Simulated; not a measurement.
## Ionisation potential and electron affinity of In2S3 (alpha (ferroelectric) quintuple layer)

Wanted: ionisation potential and electron affinity of In2S3 (alpha (ferroelectric) quintuple layer) from density functionals and G0W0.

Calculated with an electronic-structure code; density functionals and G0W0, plane waves, PAW, Coulomb interaction cut off across the vacuum.

### 1. Set-up

The cell holds 5 atoms: 3 S and 2 In. Cell: a = 3.928 Å, b = 3.928 Å, c = 36.000 Å, α = 90.0°, β = 90.0°, γ = 120.0°. Vacuum lies along c.

The structure was relaxed with PBE. The runs that relaxed it are not among those shown. The default PAW set here is soft_2. Its files were made with PBE. The Coulomb interaction is cut off across the vacuum.

### 2. PBE, 6×6×1 mesh

The cheap functional maps the bands first; the places of the edges decide which points the dearer methods must see.

This step: DFT, PBE, plane waves, PAW.

The input, input.yaml:

```yaml
crystal:
  lattice:
    - [3.9280832381, 0.0, 0.0]
    - [-1.9640416191, 3.4018198724, 0.0]
    - [0.0, 0.0, 36.0]
  atoms:
    - { symbol: S, position: [0.0, 0.0, 0.5887208904] }
    - { symbol: In, position: [0.3333333333, 0.6666666667, 0.5569093653] }
    - { symbol: S, position: [0.3333333333, 0.6666666667, 0.489955579] }
    - { symbol: In, position: [0.6666666667, 0.3333333333, 0.4447571059] }
    - { symbol: S, position: [0.0, 0.0, 0.4112791096] }
  periodic: [true, true, false]
kpoints:
  mp_grid: { grid: [6, 6, 1] }
  band_path:
    path:
      - [0, 0, 0]
      - [0.5, 0, 0]
      - [0.3333333333333, 0.3333333333333, 0]
      - [0, 0, 0]
    npoints: 10
hamiltonian:
  xc: pbe
scf:
  occupations: { method: fermi_dirac, width: 0.02 }
  n_extra_bands: 5
output:
  eigenvalues: true
  forces: true
  stress: true
  write_density: true
  write_potential: true
  elf: true
  volumetric_format: npy
```

Run with:

```sh
$ dft run input.yaml --threads 8 --pin off --max-ram 17510MiB --backend cpu --events-out ev --progress --plain --runs-dir out
```

Numbers of over 12 decimals in the logs are rounded to 6 here.

Log:

```text
scf.n_extra_bands = 5 over 22 filled bands (N_el = 44.0): the run solves 27 bands
Engine: dft, x86_64-unknown-linux-gnu
Pseudopotentials: kind: paw
Pseudopotential: S, paw, valence charge 6, recommended cutoff 420 eV (normal), S.paw
Pseudopotential: In, paw, valence charge 13, recommended cutoff 420 eV (normal), In.paw
Functional definition: PBE
  parameter kappa = 0.804
  parameter beta = 0.066725
  exchange = pbe_x(kappa = kappa, mu = beta*pi^2/3)
  correlation = pbe_c(beta = beta)
Crystal: 5 atoms, lattice volume = 481.055 Å³
Basis set: ecut = 420 eV, 9529 PW (Γ), exchange–correlation on 54×54×486 points (8 copies of the dense FFT grid, shifted against one another)
Bands: 27, of which v1, the nominal top of the filled ones, is band 22 counted from 1 (21 counted from 0)
Symmetry: 6 space group operations
Space group: P3m1 (ITA 156), of the structure as read, at distance tolerance 7.8e-5 Å
k-points: 7 of 36 (time reversal used)
Non-local potential: S, projectors of the file, l = 0: 2, l = 1: 2, l = 2: 2
Non-local potential: In, projectors of the file, l = 0: 2, l = 1: 2, l = 2: 2, l = 3: 2
PAW form: soft (Blöchl's): semilocal exchange-correlation on the pseudo side does not see the compensation charge
PAW one-centre angular grid: S, 110 points (default); XC on 64 Gauss nodes
PAW one-centre angular grid: In, 590 points (default); XC on 64 Gauss nodes
Initial density: superposition of atomic densities (neutral atoms: chi_scale 0, normalization atom), corrected by the library's trained network
Initial wavefunctions: pseudopotential atomic-orbital guess
Functional: x = pbe(κ = 0.804, μ = 0.219515), c = pbe(β = 0.066725)
SCF iter   1: F=—  HF=-13904.573551 eV  |F-HF|=—  |Δ(HF+E_count)|=         —  Δρ=6.54e-4  dr2=6.42e-3  ethr=1.77e-3  ⟨swp⟩=13.4  Hψ=1386  notcnv=0
preconditioner: auto → Resta (q_TF=auto, 1.831 Å⁻¹)  ε∞=1.7  [insulator: Δε(μ)=1.194 eV  Ē_g=12.982 eV  σ=0.020 eV  W_gap=1.00  n_scr=20 (ndim 8)  ℏωp=11.2 eV  f_vac=0.723  D(μ)=0.00/eV (n_scr^D=0)  ε∞_Penn≈1.7  vacuum switching on, ρ_ref=1.2e-2 e/Å³]
SCF iter   2: F=—  HF=-13904.574482 eV  |F-HF|=—  |Δ(HF+E_count)|=   9.31e-4  Δρ=5.23e-4  dr2=1.19e-2  ethr=1.46e-5  ⟨swp⟩=4.4  Hψ=610  notcnv=0  defer=7
SCF iter   3: F=—  HF=-13904.573631 eV  |F-HF|=—  |Δ(HF+E_count)|=   8.51e-4  Δρ=2.52e-4  dr2=2.04e-3  ethr=1.46e-5  ⟨swp⟩=3.0  Hψ=248  notcnv=0  defer=7
SCF iter   4: F=—  HF=-13904.573768 eV  |F-HF|=—  |Δ(HF+E_count)|=   1.37e-4  Δρ=9.87e-5  dr2=1.92e-4  ethr=4.63e-6  ⟨swp⟩=2.1  Hψ=213  notcnv=0  defer=7
SCF iter   5: F=—  HF=-13904.573935 eV  |F-HF|=—  |Δ(HF+E_count)|=   1.67e-4  Δρ=4.69e-5  dr2=1.76e-5  ethr=4.35e-7  ⟨swp⟩=3.4  Hψ=353  notcnv=0  defer=7
SCF iter   6: F=—  HF=-13904.574075 eV  |F-HF|=—  |Δ(HF+E_count)|=   1.40e-4  Δρ=2.43e-5  dr2=2.84e-6  ethr=4.00e-8  ⟨swp⟩=3.0  Hψ=347  notcnv=0  defer=7
SCF iter   7: F=—  HF=-13904.574077 eV  |F-HF|=—  |Δ(HF+E_count)|=   1.89e-6  Δρ=7.58e-6  dr2=4.20e-7  ethr=6.46e-9  ⟨swp⟩=2.7  Hψ=398  notcnv=0  defer=7
SCF iter   8: F=-13904.574077 eV  HF=-13904.574077 eV  |F-HF|=1.37e-8  |Δ(HF+E_count)|=   1.37e-7  Δρ=2.61e-6  dr2=4.44e-8  ethr=2.27e-10  ⟨swp⟩=23.6  Hψ=2142  notcnv=0
SCF 1 converged in 8 iterations: F = -13904.574077 eV  dr2 = 4.44e-8
[...]
NSCF: frozen V_eff on 31 k-points
SCF converged after 8 iterations
Free energy (F): -13904.574077 eV
Harris-Foulkes:  -13904.574077 eV  (|F-HF|=1.37e-8)
Internal energy: -13904.574077 eV  (E = F + TS)
E sigma→0 (E₀):  -13904.574077 eV
Fermi energy:    -5.735503 eV
--- Per-component energies (eV) ---
  E_band       = -667.657313
  E_kinetic    = 803.994240
  E_local      = -85674.614693  (includes V_loc(G=0)·N_el)
  E_nonlocal   = 823.068660
  E_hartree    = 42232.880523
  E_xc         = -718.751677
  E_vxc        = -456.921770  (∫ρ·V_xc dr)
  E_paw        = -10115.625249  (= ΣΔE_a)
  E_vpaw       = -628.946403  (= ΣTr[D̂ρ^β])
  E_aug_tail   = 0.000057  (compensation charges beyond the density's cutoff)
  E_ewald      = 38744.474062
  E_smearing   = -0.000000  (= −TS)
  E_closure    = -0.000000  (closes the sum)
  Σ components = -13904.574077   (vs F -13904.574077, Δ=0.00e0)
--- Forces (eV/Å), atoms counted from 1 ---
  atom   1  S     -0.00000000    -0.00000000    -0.00053669
  atom   2  In     0.00000000     0.00000000     0.00270285
  atom   3  S     -0.00000000    -0.00000000    -0.00409657
  atom   4  In     0.00000000    -0.00000000    -0.00029362
  atom   5  S      0.00000000     0.00000000     0.00223511
  max |Σ_I F_I| component: 1.11e-5 eV/Å
--- 2D stress c σ (N/m, compression-positive) ---
        0.032335       0.000000       0.000000
        0.000000       0.032335       0.000000
        0.000000       0.000000       0.000000
  P = ½ c Tr σ = 0.0323 N/m
--- Band table (eV; the first three rows and the last of 7) ---
  k-point 0: bands = [... 18 lower, -6.7151, -6.7151, -6.4116, -6.4116, -5.1723, -3.7083, -2.0899 (-2.0899°), -1.1150, ... 1 higher]
  k-point 1: bands = [... 18 lower, -7.2446, -7.1597, -6.7779, -6.3352, -4.3410, -3.0722, -2.0055 (-2.0055°), -1.2303, ... 1 higher]
  k-point 2: bands = [... 18 lower, -7.8755, -7.7443, -6.8060, -6.4055, -4.0616, -3.4858, -2.6836, -0.9172, ... 1 higher]
  k-point 6: bands = [... 18 lower, -8.3576, -8.2989, -7.6718, -6.4845, -3.4069, -3.2730, -1.8683, -0.9536, ... 1 higher]
  ° read free of the cell's end (the report's vacuum.weakly_bound_levels)
```

Wall time 2.8 s (8 threads of Intel Xeon 6975P-C (Granite Rapids), shared host); peak memory 1.1 GiB; 18 s of CPU time.

This step gave:

```yaml
filled_bands: 22
gap: 1.163 eV
valence_top_at: k = (0.000, 0.167, 0.000)
conduction_bottom_at: Γ
least_direct_gap: 1.239 eV
cell_height: 36 Å
thickness_between_outer_atoms: 6.388 Å
ionisation_potential_top_face: 5.628 eV
electron_affinity_top_face: 4.465 eV
```

The gap is indirect, with the least direct gap 0.08 eV higher.

The planar mean of the electrostatic potential energy by height above the sheet's middle:

```tsv
height above the sheet's middle (Å)	planar mean of the electrostatic potential energy (eV)
-10.0	0.707
-9.5	0.707
-9.0	0.707
-8.5	0.707
-8.0	0.707
-7.5	0.707
-7.0	0.707
-6.5	0.706
-6.0	0.701
-5.5	0.678
-5.0	0.572
-4.5	0.0728
-4.0	-2.36
-3.5	-8.00
-3.0	-10.7
-2.5	-12.3
-2.0	-12.7
-1.5	-10.3
-1.0	-7.68
-0.5	-8.82
0.0	-7.50
0.5	-3.39
1.0	-4.34
1.5	-10.2
2.0	-13.9
2.5	-14.2
3.0	-12.5
3.5	-9.52
4.0	-3.80
4.5	-1.35
5.0	-0.845
5.5	-0.738
6.0	-0.714
6.5	-0.709
7.0	-0.708
7.5	-0.708
8.0	-0.708
8.5	-0.708
9.0	-0.708
9.5	-0.708
10.0	-0.708
```

### 3. HSE06, 3×3×1 mesh

The screened hybrid is the usual rung above semilocal functionals: a quarter of exact exchange, cut off beyond a few ångström.

This step: DFT, HSE06, plane waves, PAW.

Edit input.yaml of step 2 so:

```diff
@@ -13,19 +13,18 @@
 kpoints:
-  mp_grid: { grid: [6, 6, 1] }
+  mp_grid: { grid: [3, 3, 1] }
   band_path:
     path:
-      - [0, 0, 0]
-      - [0.5, 0, 0]
-      - [0.3333333333333, 0.3333333333333, 0]
-      - [0, 0, 0]
-    npoints: 10
+      - [0.0, 0.0, 0.0]
+      - [0.5, 0.0, 0.0]
+      - [0.3333333333, 0.3333333333, 0.0]
+      - [0.0, 0.1666666667, 0.0]
+    npoints: 1
 hamiltonian:
-  xc: pbe
+  xc: hse06
 scf:
-  occupations: { method: fermi_dirac, width: 0.02 }
+  occupations: { method: fixed }
   n_extra_bands: 5
+  convergence: { dr2_threshold: 1.0e-10 }
 output:
   eigenvalues: true
-  forces: true
-  stress: true
   write_density: true
```

Log:

```text
[...]
davidson cushion auto → on  (no smearing: the cushion is to keep the highest requested band from converging to the state above it; pin scf.eigensolver.cushion to override)
Crystal: 5 atoms, lattice volume = 481.055 Å³
Basis set: ecut = 420 eV, 9529 PW (Γ)
Bands: 27, of which v1, the nominal top of the filled ones, is band 22 counted from 1 (21 counted from 0)
Symmetry: 6 space group operations
[...]
k-points: 3 of 9 (time reversal used)
[...]
SCF iter   1: F=—  HF=-13904.288051 eV  |F-HF|=—  |Δ(HF+E_count)|=         —  Δρ=1.15e-3  dr2=1.04e-2  ethr=1.77e-3  ⟨swp⟩=10.0  Hψ=421  notcnv=0
[...]
SCF iter   6: F=-13904.295220 eV  HF=-13904.295206 eV  |F-HF|=1.42e-5  |Δ(HF+E_count)|=   1.55e-4  Δρ=4.51e-5  dr2=1.24e-5  ethr=2.13e-8  ⟨swp⟩=5.3  Hψ=481  notcnv=0
[...]
hybrid SCF converged: 2 outer / 15 inner (+6 warm-up), last move |dexx| = 3.84e-7 eV, tail = 6.12e-9 eV
Stability not checked: this state was not tested for a lower state beside it, because the functional holds exact exchange (a hybrid, or Hartree-Fock), whose exchange loop this test does not read (fock_operator; see scf.lower_state_search)
Free energy (F): -13913.965852 eV
Frozen-core exchange: fock
[...]
Internal energy: -13913.965852 eV  (E = F + TS)
E sigma→0 (E₀):  -13913.965852 eV
Fermi energy:    -6.990908 eV
[...]
--- Band table (eV) ---
  k-point 0: bands = [... 18 lower, -7.4076, -7.4076, -6.9909, -6.9909, -4.9138, -3.2868, -1.7362, -1.0542, ... 1 higher]
  k-point 1: bands = [... 18 lower, -8.6060, -8.4874, -7.4304, -7.0202, -3.7356, -3.1186, -2.3824, -0.4974, ... 1 higher]
  k-point 2: bands = [... 18 lower, -9.1504, -9.1290, -8.3043, -7.1051, -3.1126, -2.8531, -1.4549, -0.5706, ... 1 higher]
  the weakly bound empty levels are not read free of the cell's end (exact_exchange)
```

Wall time 31 s (8 threads); peak memory 1.3 GiB; 3 min of CPU time.

Numbers from this step:

* gap: 2.019 eV
* valence top at: k = (0.000, 0.167, 0.000)
* conduction bottom at: Γ
* least direct gap: 2.077 eV
* cell height: 36 Å
* thickness between outer atoms: 6.388 Å
* ionisation potential (top face): 6.130 eV
* electron affinity (top face): 4.111 eV
* exact-exchange fraction: 0.25

The gap stands +0.86 eV against PBE.

### 4. PBE0, 3×3×1 mesh

PBE0 differs from HSE06 by long-range exchange, so the pair shows what that tail is worth.

This step: DFT, PBE0, plane waves, PAW.

Edit input.yaml of step 3 so:

```diff
@@ -22,3 +22,3 @@
 hamiltonian:
-  xc: hse06
+  xc: pbe0
 scf:
@@ -26,3 +26,2 @@
   n_extra_bands: 5
-  convergence: { dr2_threshold: 1.0e-10 }
 output:
```

Log:

```text
[...]
Crystal: 5 atoms, lattice volume = 481.055 Å³
Basis set: ecut = 420 eV, 9529 PW (Γ)
Bands: 27, of which v1, the nominal top of the filled ones, is band 22 counted from 1 (21 counted from 0)
Symmetry: 6 space group operations
[...]
k-points: 3 of 9 (time reversal used)
[...]
SCF iter   1: F=—  HF=-13904.288745 eV  |F-HF|=—  |Δ(HF+E_count)|=         —  Δρ=1.16e-3  dr2=1.05e-2  ethr=1.77e-3  ⟨swp⟩=10.0  Hψ=421  notcnv=0
[...]
Internal energy: -13913.147228 eV  (E = F + TS)
E sigma→0 (E₀):  -13913.147228 eV
Fermi energy:    -7.363832 eV
[...]
--- Band table (eV) ---
  k-point 0: bands = [... 18 lower, -7.7915, -7.7915, -7.3638, -7.3638, -4.5884, -2.9398, -1.3931, -0.8789, ... 1 higher]
  k-point 1: bands = [... 18 lower, -8.9913, -8.8782, -7.8081, -7.3958, -3.3940, -2.7690, -2.0373, -0.1505, ... 1 higher]
  k-point 2: bands = [... 18 lower, -9.5483, -9.5307, -8.6784, -7.4844, -2.7713, -2.5002, -1.0923, -0.2196, ... 1 higher]
  the weakly bound empty levels are not read free of the cell's end (exact_exchange)
[key lines of the parts left out:]
Free energy (F): -13913.147228 eV
```

Elapsed: 42 s, on 8 threads; peak memory 1.3 GiB.

Numbers from this step:

```
gap                             : 2.708 eV
valence top at                  : k = (0.000, 0.167, 0.000)
conduction bottom at            : Γ
least direct gap                : 2.775 eV
ionisation potential (top face) : 6.483 eV
electron affinity (top face)    : 3.775 eV
```

The gap stands +1.55 eV against PBE.

### 5. G0W0@PBE, 116 bands, 6×6×1 mesh

Now the one-shot GW correction: screening in the RPA, then the self-energy of the levels asked for.

This step: G0W0 on PBE, plane waves, PAW.

The input, input.yaml:

```yaml
crystal:
  lattice:
    - [3.9280832381, 0.0, 0.0]
    - [-1.9640416191, 3.4018198724, 0.0]
    - [0.0, 0.0, 36.0]
  atoms:
    - { symbol: S, position: [0.0, 0.0, 0.5887208904] }
    - { symbol: In, position: [0.3333333333, 0.6666666667, 0.5569093653] }
    - { symbol: S, position: [0.3333333333, 0.6666666667, 0.489955579] }
    - { symbol: In, position: [0.6666666667, 0.3333333333, 0.4447571059] }
    - { symbol: S, position: [0.0, 0.0, 0.4112791096] }
  periodic: [true, true, false]
kpoints:
  mp_grid: { grid: [6, 6, 1] }
hamiltonian:
  xc: pbe
scf:
  occupations: { method: fixed }
gw:
  n_empty_bands: 94
  ecut_chi: 19.5
  qp_bands: [v2, c2]
  qp_kpoints: band_edges
  screening: { model: contour_deformation }
```

Log:

```text
[...]
Crystal: 5 atoms, lattice volume = 481.055 Å³
Basis set: ecut = 420 eV, 9529 PW (Γ)
Bands: 27, of which v1, the nominal top of the filled ones, is band 22 counted from 1 (21 counted from 0)
Symmetry: 6 space group operations
[...]
k-points: 7 of 36 (time reversal used)
[...]
5    24     -3.3843    -9.5928    -2.8818   -13.7563  0.7733    -2.0380    -2.1026  root
     6    21     -7.6717   -17.7181     2.6122   -14.8820  0.7277    -7.8982    -7.8956  root
     6    22     -6.4844   -17.7127     2.7834   -14.7092  0.7275    -6.7063    -6.7046  root
     6    23     -3.4069    -8.8272    -2.8693   -12.8605  0.7774    -2.1796    -2.2430  root ?
     6    24     -3.2731   -10.5175    -3.0875   -15.1146  0.7668    -1.6592    -1.7635  root ?
[key lines of the parts left out:]
SCF converged after 8 iterations
Free energy (F): -13904.574140 eV
Fermi energy:    -6.335244 eV
```

It took 17 s on 8 threads; peak memory 2 GiB; 1.9 min of CPU time.

This step gave:

| Item | Value |
| --- | --- |
| bands summed | 116 |
| plane waves in the screening matrix | 115 |
| G0W0 gap on the mesh | 2.379 eV |
| k of the valence top | 0, 0.1667, 0 |
| k of the conduction bottom | 0, 0, 0 |
| starting gap on the mesh | 1.163 eV |
| least direct G0W0 gap on the computed points | 2.455 eV |

The gap on the mesh goes from 1.16 eV to 2.38 eV, a correction of +1.22 eV. Between the two edge states, bare exchange in place of the xc potential would open the gap by 6.11 eV, and correlation takes back 4.89 eV.

[end of part 1 of 2]

[Paths, hosts, dates, memory and timing lines, banners, echoed tables and standing remarks are left out of the program output.]

[Logs are printed without paths, hosts, clocks, repeated set-up lines and the standing remarks that a program may print on its own settings, such as how far it seeks lower states.]

[Runs of the session that timed out or met a known fault of the program may be left out.]

[Cells called generated may have been cut or substituted from an entry of the Crystallography Open Database or the Materials Project.]

[Hosts, paths, dates, database ids (printed as entryN), source tags and the programs' standing remarks are cut or masked in the printed files.]
